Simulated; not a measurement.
**Quasiparticle gap of WSi2N4/WSi2N4 (MoSi2N4 type bilayer)**

Wanted: the gap of WSi2N4/WSi2N4 (MoSi2N4 type bilayer) with a many-body correction, and the time that it takes.

Program: an electronic-structure code. Level of theory: PBEsol, then G0W0 on it, plane waves, PAW. Results are calculated unless marked as measured.

### Step 1. Set-up

The cell holds 14 atoms: 2 W, 8 N and 4 Si. Its edges and angles: a = 2.910 Å, b = 2.910 Å, c = 61.400 Å, α = 90.0°, β = 90.0°, γ = 120.0°. It derives from N4Si2W1. Regions: layer 1 (WSi2N4), 7 atoms (1 W, 4 N and 2 Si); layer 2 (WSi2N4), 7 atoms (1 W, 4 N and 2 Si). Vacuum lies along c.

Coordinates:

```cif
data_structure
_symmetry_space_group_name_H-M 'P 1'
_symmetry_Int_Tables_number 1
_cell_length_a 2.9100
_cell_length_b 2.9100
_cell_length_c 61.4000
_cell_angle_alpha 90.000
_cell_angle_beta 90.000
_cell_angle_gamma 120.000
_cell_volume 450.28
loop_
_atom_site_label
_atom_site_type_symbol
_atom_site_fract_x
_atom_site_fract_y
_atom_site_fract_z
_atom_site_occupancy
W1 W 0.00000 0.00000 0.41775 1
N2 N 0.33333 0.66667 0.43811 1
N3 N 0.33333 0.66667 0.39739 1
Si4 Si 0.33333 0.66667 0.46661 1
Si5 Si 0.33333 0.66667 0.36889 1
N6 N 0.66667 0.33333 0.47476 1
N7 N 0.66667 0.33333 0.36075 1
W8 W 0.33333 0.66667 0.58225 1
N9 N 0.00000 0.00000 0.60261 1
N10 N 0.00000 0.00000 0.56189 1
Si11 Si 0.00000 0.00000 0.63111 1
Si12 Si 0.00000 0.00000 0.53339 1
N13 N 0.66667 0.33333 0.63925 1
N14 N 0.66667 0.33333 0.52524 1
```

The start is a generated structure, not a measured one. At the settings of the band run the largest force is still 0.09 eV/Å. Spin-orbit coupling is left out unless a step names it. The Coulomb interaction is cut off across the vacuum.

The logs state that the PAW files were generated under PBE.

### Step 2. Relaxation

The structure is relaxed first.

This step: DFT, PBEsol-D3(BJ), plane waves, PAW; PAW set soft_1.

Contents of input.yaml:

```yaml
crystal:
  lattice:
    - [2.91, 0.0, 0.0]
    - [-1.455, 2.520133925, 0.0]
    - [0.0, 0.0, 61.4]
  atoms:
    - { symbol: W, position: [0.0, 0.0, 0.417752443] }
    - { symbol: "N", position: [0.3333333333, 0.6666666667, 0.4381107492] }
    - { symbol: "N", position: [0.3333333333, 0.6666666667, 0.3973941368] }
    - { symbol: Si, position: [0.3333333333, 0.6666666667, 0.4666123779] }
    - { symbol: Si, position: [0.3333333333, 0.6666666667, 0.3688925081] }
    - { symbol: "N", position: [0.6666666667, 0.3333333333, 0.4747557003] }
    - { symbol: "N", position: [0.6666666667, 0.3333333333, 0.3607491857] }
    - { symbol: W, position: [0.3333333333, 0.6666666667, 0.582247557] }
    - { symbol: "N", position: [0.0, 0.0, 0.6026058632] }
    - { symbol: "N", position: [0.0, 0.0, 0.5618892508] }
    - { symbol: Si, position: [0.0, 0.0, 0.6311074919] }
    - { symbol: Si, position: [0.0, 0.0, 0.5333876221] }
    - { symbol: "N", position: [0.6666666667, 0.3333333333, 0.6392508143] }
    - { symbol: "N", position: [0.6666666667, 0.3333333333, 0.5252442997] }
  periodic: [true, true, false]
kpoints:
  mp_grid: { grid: [9, 9, 1] }
hamiltonian:
  xc: pbesol
  dispersion: d3bj
  pseudopotentials: { kind: paw, paw: { folder: soft_1 }, xc_functional: pbe }
scf:
  occupations: { method: fermi_dirac, width: 0.02 }
relax:
  f_tol: 0.01
  max_steps: 100
  cell: {}
```

On the command line:

```sh
dft run input.yaml --threads 3 --pin off --max-ram 92160MiB --backend cuda --events-out ev --progress --plain --runs-dir out --devices 1 --max-vram 13GiB
```

Numbers of over 12 decimals in the logs are rounded to 6 here.

What it wrote:

```text
GPUs: using 1 of 1 available (devices: 1).
Engine: dft, x86_64-unknown-linux-gnu
Pseudopotentials: kind: paw
Pseudopotential: W, paw, valence charge 14, recommended cutoff 420 eV (normal), soft_1/W.paw
Pseudopotential: N, paw, valence charge 5, recommended cutoff 420 eV (normal), soft_1/N.paw
Pseudopotential: Si, paw, valence charge 4, recommended cutoff 420 eV (normal), soft_1/Si.paw
Functional definition: PBEsol
  exchange = pbesol_x
  correlation = pbesol_c
device memory: the entry about to start is reckoned to put 4.8 GiB on a device that reports 32.7 GiB free (of which the cap on the GPU budget leaves the run 13.0 GiB)
GPU FFT provider: cuFFT
GPU libraries: cuBLAS 13.8.2, cuFFT 12.4.0, cuSOLVER 12.3.4
Crystal: 14 atoms, lattice volume = 450.282 Å³
Basis set: ecut = 420 eV, 8761 PW (Γ), exchange–correlation on 40×40×864 points (8 copies of the dense FFT grid, shifted against one another)
Bands: 56, of which v1, the nominal top of the filled ones, is band 42 counted from 1 (41 counted from 0)
Symmetry: 12 space group operations
Space group: P-3m1 (ITA 164), of the structure as read, at distance tolerance 7.7e-5 Å
k-points: 12 of 81
Non-local potential: W, projectors of the file, l = 0: 3, l = 1: 2, l = 2: 2, l = 3: 1
Non-local potential: N, projectors of the file, l = 0: 2, l = 1: 2, l = 2: 1
Non-local potential: Si, projectors of the file, l = 0: 2, l = 1: 2, l = 2: 1
PAW form: soft (Blöchl's): semilocal exchange-correlation on the pseudo side does not see the compensation charge
PAW frozen core: W, regenerated for the run's functional, and the local potential with it (the file was generated under x = pbe(κ = 0.804, μ = 0.219515), c = pbe(β = 0.066725))
PAW frozen core: N, regenerated for the run's functional, and the local potential with it (the file was generated under x = pbe(κ = 0.804, μ = 0.219515), c = pbe(β = 0.066725))
PAW frozen core: Si, regenerated for the run's functional, and the local potential with it (the file was generated under x = pbe(κ = 0.804, μ = 0.219515), c = pbe(β = 0.066725))
PAW one-centre angular grid: W, 590 points (default); XC on 64 Gauss nodes
PAW one-centre angular grid: N, 110 points (default); XC on 64 Gauss nodes
PAW one-centre angular grid: Si, 110 points (default); XC on 64 Gauss nodes
Initial density: superposition of atomic densities (neutral atoms: chi_scale 0, normalization atom)
Initial wavefunctions: pseudopotential atomic-orbital guess
GPU buffer pool allocated for 172800 grid points (all kernels)
GPU transforms: local potential and band sums: pruned to the plane-wave sphere, on 20×20×432
Functional: x = pbesol(κ = 0.804, μ = 0.123457), c = pbesol(β = 0.046)
SCF iter   1: F=—  HF=-26060.982622 eV  |F-HF|=—  |Δ(HF+E_count)|=         —  Δρ=9.74e-2  dr2=4.73e1  ethr=3.10e-3  ⟨swp⟩=13.2  Hψ=5296  notcnv=0  defer=21
preconditioner: auto → Resta (q_TF=auto, 2.062 Å⁻¹)  ε∞=2.1  [insulator: Δε(μ)=2.292 eV  Ē_g=13.540 eV  σ=0.020 eV  W_gap=1.00  n_scr=40 (ndim 8)  ℏωp=14.4 eV  f_vac=0.661  D(μ)=0.00/eV (n_scr^D=0)  ε∞_Penn≈2.1  vacuum switching on, ρ_ref=1.3e-2 e/Å³]
SCF iter   2: F=—  HF=-26048.926569 eV  |F-HF|=—  |Δ(HF+E_count)|=    1.21e1  Δρ=4.30e-2  dr2=9.12e0  ethr=3.10e-3  ⟨swp⟩=5.6  Hψ=2454  notcnv=0  defer=86
SCF iter   3: F=—  HF=-26047.414531 eV  |F-HF|=—  |Δ(HF+E_count)|=    1.51e0  Δρ=1.78e-2  dr2=1.09e0  ethr=3.10e-3  ⟨swp⟩=4.7  Hψ=1628  notcnv=0  defer=96
SCF iter   4: F=—  HF=-26047.219732 eV  |F-HF|=—  |Δ(HF+E_count)|=   1.95e-1  Δρ=7.74e-3  dr2=1.60e-1  ethr=1.30e-3  ⟨swp⟩=3.0  Hψ=1045  notcnv=0  defer=98
SCF iter   5: F=—  HF=-26047.214196 eV  |F-HF|=—  |Δ(HF+E_count)|=   5.54e-3  Δρ=1.21e-3  dr2=1.49e-2  ethr=1.91e-4  ⟨swp⟩=3.2  Hψ=1299  notcnv=0  defer=98
SCF iter   6: F=—  HF=-26047.213212 eV  |F-HF|=—  |Δ(HF+E_count)|=   9.84e-4  Δρ=4.39e-4  dr2=1.98e-3  ethr=1.78e-5  ⟨swp⟩=4.3  Hψ=1455  notcnv=0  defer=98
SCF iter   7: F=—  HF=-26047.213411 eV  |F-HF|=—  |Δ(HF+E_count)|=   1.99e-4  Δρ=3.32e-4  dr2=1.99e-3  ethr=2.36e-6  ⟨swp⟩=3.8  Hψ=1569  notcnv=0  defer=98
SCF iter   8: F=—  HF=-26047.213220 eV  |F-HF|=—  |Δ(HF+E_count)|=   1.91e-4  Δρ=1.79e-4  dr2=3.33e-4  ethr=2.36e-6  ⟨swp⟩=2.1  Hψ=696  notcnv=0  defer=98
SCF iter   9: F=—  HF=-26047.213017 eV  |F-HF|=—  |Δ(HF+E_count)|=   2.03e-4  Δρ=6.67e-5  dr2=3.05e-5  ethr=3.97e-7  ⟨swp⟩=3.1  Hψ=1196  notcnv=0  defer=98
SCF iter  10: F=—  HF=-26047.213331 eV  |F-HF|=—  |Δ(HF+E_count)|=   3.14e-4  Δρ=2.64e-5  dr2=5.93e-6  ethr=3.63e-8  ⟨swp⟩=3.5  Hψ=1391  notcnv=0  defer=98
SCF iter  11: F=—  HF=-26047.213331 eV  |F-HF|=—  |Δ(HF+E_count)|=   4.98e-7  Δρ=1.12e-5  dr2=8.48e-7  ethr=7.06e-9  ⟨swp⟩=3.4  Hψ=1188  notcnv=0  defer=98
SCF iter  12: F=-26047.213331 eV  HF=-26047.213331 eV  |F-HF|=7.73e-8  |Δ(HF+E_count)|=   6.66e-8  Δρ=3.30e-6  dr2=9.20e-8  ethr=1.19e-10  ⟨swp⟩=6.0  Hψ=4098  notcnv=0
SCF 1 converged in 12 iterations: F = -26047.213331 eV  dr2 = 9.20e-8
  greatest PAW one-centre occupation: 0.999 electrons in one spin orbital (limit 2), on the W atom at site 7 (counted from 0), in its partial waves of l = 0
[...]
relax step   5: F+E_penalty+E_count = -26047.31477296 eV  Δ(F+E_penalty+E_count) = -5.632e-5 eV  max|allowed force component| = 1.200e-2 eV/Å  Δτ_max = 0.0055 Å  P = -0.072 N/m  Ω = 441.844 Å³  energy of the carried Pulay correction = +5.011e-3 eV  fix = [c, alpha, beta]  reactions: c -0.000 N/m  (6 SCF iters, dr2 threshold 6.85e-8 eV, accepted)
relax step   6: F+E_penalty+E_count = -26047.31478610 eV  Δ(F+E_penalty+E_count) = -1.314e-5 eV  max|allowed force component| = 2.279e-3 eV/Å  Δτ_max = 0.0006 Å  P = -0.013 N/m  Ω = 441.835 Å³  energy of the carried Pulay correction = +5.017e-3 eV  fix = [c, alpha, beta]  reactions: c -0.000 N/m  (6 SCF iters, dr2 threshold 9.00e-9 eV, accepted)
relax step   7: F+E_penalty+E_count = -26047.31025897 eV  Δ(F+E_penalty+E_count) = +4.527e-3 eV  max|allowed force component| = 2.233e-3 eV/Å  Δτ_max = 0.0000 Å  P = -0.148 N/m  Ω = 441.835 Å³  fix = [c, alpha, beta]  reactions: c -0.000 N/m  stress off target by 1.48e-1 N/m on what of the cell is left free  SCF on the basis re-selected at this cell (its energy is not comparable with the rows above)  (7 SCF iters)
relax step   8: F+E_penalty+E_count = -26047.31031482 eV  Δ(F+E_penalty+E_count) = -5.585e-5 eV  max|allowed force component| = 5.224e-4 eV/Å  Δτ_max = 0.0005 Å  P = +0.002 N/m  Ω = 441.751 Å³  energy of the carried Pulay correction = +4.978e-5 eV  fix = [c, alpha, beta]  reactions: c +0.000 N/m  (6 SCF iters, dr2 threshold 7.42e-9 eV, accepted)
relax step   9: F+E_penalty+E_count = -26047.31027946 eV  Δ(F+E_penalty+E_count) = +3.536e-5 eV  max|allowed force component| = 5.136e-4 eV/Å  Δτ_max = 0.0000 Å  P = +0.001 N/m  Ω = 441.751 Å³  fix = [c, alpha, beta]  reactions: c +0.000 N/m  stress off target by 8.90e-4 N/m on what of the cell is left free  SCF on the basis re-selected at this cell (its energy is not comparable with the rows above)  (7 SCF iters)
basis re-selected at this cell: Δ(F+E_penalty+E_count) = +3.536e-5 eV, ΔP = -0.001 N/m vs the last step (what re-selecting the basis moved, of the pressure what is left beyond the Pulay correction that the steps carried, after the strain that the cell walked since its last selection, with what the two solves' SCF thresholds leave and, on support functions, any second-order correction that the steps lacked; it is no m [...]
SCF converged after 7 iterations
Free energy (F): -26047.310279 eV
Harris-Foulkes:  -26047.310279 eV  (|F-HF|=1.09e-10)
Internal energy: -26047.310279 eV  (E = F + TS)
E sigma→0 (E₀):  -26047.310279 eV
Fermi energy:    -4.126989 eV
--- Per-component energies (eV) ---
  E_band       = -1730.942241
  E_kinetic    = 2076.783330
  E_local      = -796265.164781  (includes V_loc(G=0)·N_el)
  E_nonlocal   = 320.515666
  E_hartree    = 396952.508580
  E_xc         = -1237.734724
  E_vxc        = -1267.845493  (∫ρ·V_xc dr)
  E_paw        = -19881.959184  (= ΣΔE_a)
  E_vpaw       = -500.255773  (= ΣTr[D̂ρ^β])
  E_aug_tail   = 0.007239  (compensation charges beyond the density's cutoff)
  E_ewald      = 391990.142295
  E_disp       = -3.203450  (pairwise vdW)
  E_core_change = 0.794749  (= ΣΔE_core)
  E_smearing   = -0.000000  (= −TS)
  E_closure    = 0.000000  (closes the sum)
  Σ components = -26047.310279   (vs F -26047.310279, Δ=0.00e0)
--- Forces (eV/Å), atoms counted from 1 ---
  atom   1  W      0.00000000     0.00000000    -0.00014780
  atom   2  N      0.00000000    -0.00000000     0.00051361
  atom   3  N     -0.00000000    -0.00000000    -0.00049786
  atom   4  Si     0.00000000    -0.00000000    -0.00000327
  atom   5  Si     0.00000000    -0.00000000     0.00010351
  atom   6  N      0.00000000     0.00000000    -0.00020195
  atom   7  N      0.00000000     0.00000000    -0.00004166
  atom   8  W      0.00000000    -0.00000000     0.00014780
  atom   9  N      0.00000000     0.00000000     0.00049786
  atom  10  N     -0.00000000     0.00000000    -0.00051361
  atom  11  Si    -0.00000000     0.00000000    -0.00010351
  atom  12  Si     0.00000000     0.00000000     0.00000327
  atom  13  N     -0.00000000    -0.00000000     0.00004166
  atom  14  N     -0.00000000    -0.00000000     0.00020195
  max |Σ_I F_I| component: 1.85e-17 eV/Å
--- 2D stress c σ (N/m, compression-positive) ---
        0.000890       0.000000      -0.000000
        0.000000       0.000890      -0.000000
       -0.000000      -0.000000       0.000000
  P = ½ c Tr σ = 0.0009 N/m
--- Band table (eV; the first three rows and the last of 12) ---
  k-point 0: bands = [... 38 lower, -8.0369, -7.6760, -5.2123, -5.1405, -2.2193, -2.2193, -2.2192, -2.2192, ... 10 higher]
  k-point 1: bands = [... 38 lower, -7.7731, -7.5677, -5.4900, -5.4602, -2.4611, -2.3780, -2.2164, -2.2160, ... 10 higher]
  k-point 2: bands = [... 38 lower, -7.9015, -7.6515, -6.3020, -6.2920, -2.2886, -2.2093, -2.1173, -2.1165, ... 10 higher]
  k-point 11: bands = [... 38 lower, -7.8305, -7.6054, -5.5412, -5.5130, -3.0863, -3.0863, -0.4146, -0.4146, ... 10 higher]
  ° read free of the cell's end (the report's vacuum.weakly_bound_levels)
--- Relaxed structure (7 steps of the walk, 7 accepted, 2 SCFs on fresh bases) ---
  F+E_penalty+E_count = -26047.31027946 eV   max|allowed force component| = 5.136e-4 eV/Å   (the final SCF, on the basis selected at the relaxed cell)
  cell:  # Å, volume = 441.7514 Å³
    - [2.882302, 0.0, 0]
    - [-1.441151, 2.496147, 0]
    - [0, 0, 61.4]
  atoms:
    - { symbol: W, position: [-2.9077269692544384e-17, -3.870675509668429e-18, 0.416825] }
    - { symbol: N, position: [0.333333, 0.666667, 0.437052] }
    - { symbol: N, position: [0.333333, 0.666667, 0.396583] }
    - { symbol: Si, position: [0.333333, 0.666667, 0.465290] }
    - { symbol: Si, position: [0.333333, 0.666667, 0.368325] }
    - { symbol: N, position: [0.666667, 0.333333, 0.473505] }
    - { symbol: N, position: [0.666667, 0.333333, 0.360049] }
    - { symbol: W, position: [0.333333, 0.666667, 0.583175] }
    - { symbol: N, position: [-2.907726969254442e-17, -3.870675509668631e-18, 0.603417] }
    - { symbol: N, position: [-2.9077269692544477e-17, -3.8706755096686e-18, 0.562948] }
    - { symbol: Si, position: [-2.907726969254445e-17, -3.870675509668609e-18, 0.631675] }
    - { symbol: Si, position: [-2.9077269692544446e-17, -3.870675509668593e-18, 0.534710] }
    - { symbol: N, position: [0.666667, 0.333333, 0.639951] }
    - { symbol: N, position: [0.666667, 0.333333, 0.526495] }
```

Wall time 33 s (1 × NVIDIA H100 80GB HBM3 (shared by 6 runs) with 3 threads of AMD EPYC 7R13 (Zen 3), shared host); peak memory 1.1 GiB.

The steps of the relaxation:

| step | energy less that of the first step (eV) | largest force component (eV/Å) | volume (Å³) |
| --- | --- | --- | --- |
| 1 | 0.0000 | 0.3254 | 450.28 |
| 2 | -0.0844 | 0.3492 | 444.01 |
| 3 | -0.1001 | 0.0744 | 441.35 |
| 4 | -0.1014 | 0.0331 | 441.71 |
| 5 | -0.1014 | 0.0120 | 441.84 |
| 6 | -0.1015 | 0.0023 | 441.83 |
| 7* | -0.0969 | 0.0022 | 441.83 |
| 8 | -0.0970 | 0.0005 | 441.75 |
| 9* | -0.0969 | 0.0005 | 441.75 |

Relaxation steps marked * repeat the geometry before them on a plane-wave basis chosen anew for their cell, so energy and pressure can jump there.

Forces are held to the 12 operations that the run works with; a distortion that breaks them can't arise in this run.

| cell as run | before | after | change |
| --- | --- | --- | --- |
| a (Å) | 2.910 | 2.882 | -1.0 % |
| b (Å) | 2.910 | 2.882 | -1.0 % |

The atoms that moved most (Å, along periodic axes as changes of fractional coordinates times the final cell, across vacuum about the mean position):

| atom | dx | dy | dz | length |
| --- | --- | --- | --- | --- |
| Si4 | 0.000 | 0.000 | -0.081 | 0.081 |
| Si12 | 0.000 | 0.000 | 0.081 | 0.081 |
| N6 | 0.000 | 0.000 | -0.077 | 0.077 |
| N14 | 0.000 | 0.000 | 0.077 | 0.077 |
| N10 | 0.000 | 0.000 | 0.065 | 0.065 |
| N2 | 0.000 | 0.000 | -0.065 | 0.065 |
| W1 | 0.000 | 0.000 | -0.057 | 0.057 |
| W8 | 0.000 | 0.000 | 0.057 | 0.057 |

Final coordinates:

```xyz
14
Lattice="2.8823 0.0000 0.0000 -1.4412 2.4961 0.0000 0.0000 0.0000 61.4000" Properties=species:S:1:pos:R:3
W     0.0000    0.0000   25.5930
N     0.0000    1.6641   26.8350
N     0.0000    1.6641   24.3502
Si    0.0000    1.6641   28.5688
Si    0.0000    1.6641   22.6152
N     1.4412    0.8320   29.0732
N     1.4412    0.8320   22.1070
W     0.0000    1.6641   35.8070
N     0.0000    0.0000   37.0498
N     0.0000    0.0000   34.5650
Si    0.0000    0.0000   38.7848
Si    0.0000    0.0000   32.8312
N     1.4412    0.8320   39.2930
N     1.4412    0.8320   32.3268
```

The program's warnings for this run: band table not solved further.

(Part 1 of 3 ends here.)

[Paths, hosts, dates, memory and timing lines, banners, echoed tables and standing remarks are left out of the program output.]

[Logs are printed without paths, hosts, clocks, repeated set-up lines and the standing remarks that a program may print on its own settings, such as how far it seeks lower states.]

[Runs of the session that timed out or met a known fault of the program may be left out.]

[Cells called generated may have been cut or substituted from an entry of the Crystallography Open Database or the Materials Project.]

[Hosts, paths, dates, database ids (printed as entryN), source tags and the programs' standing remarks are cut or masked in the printed files.]
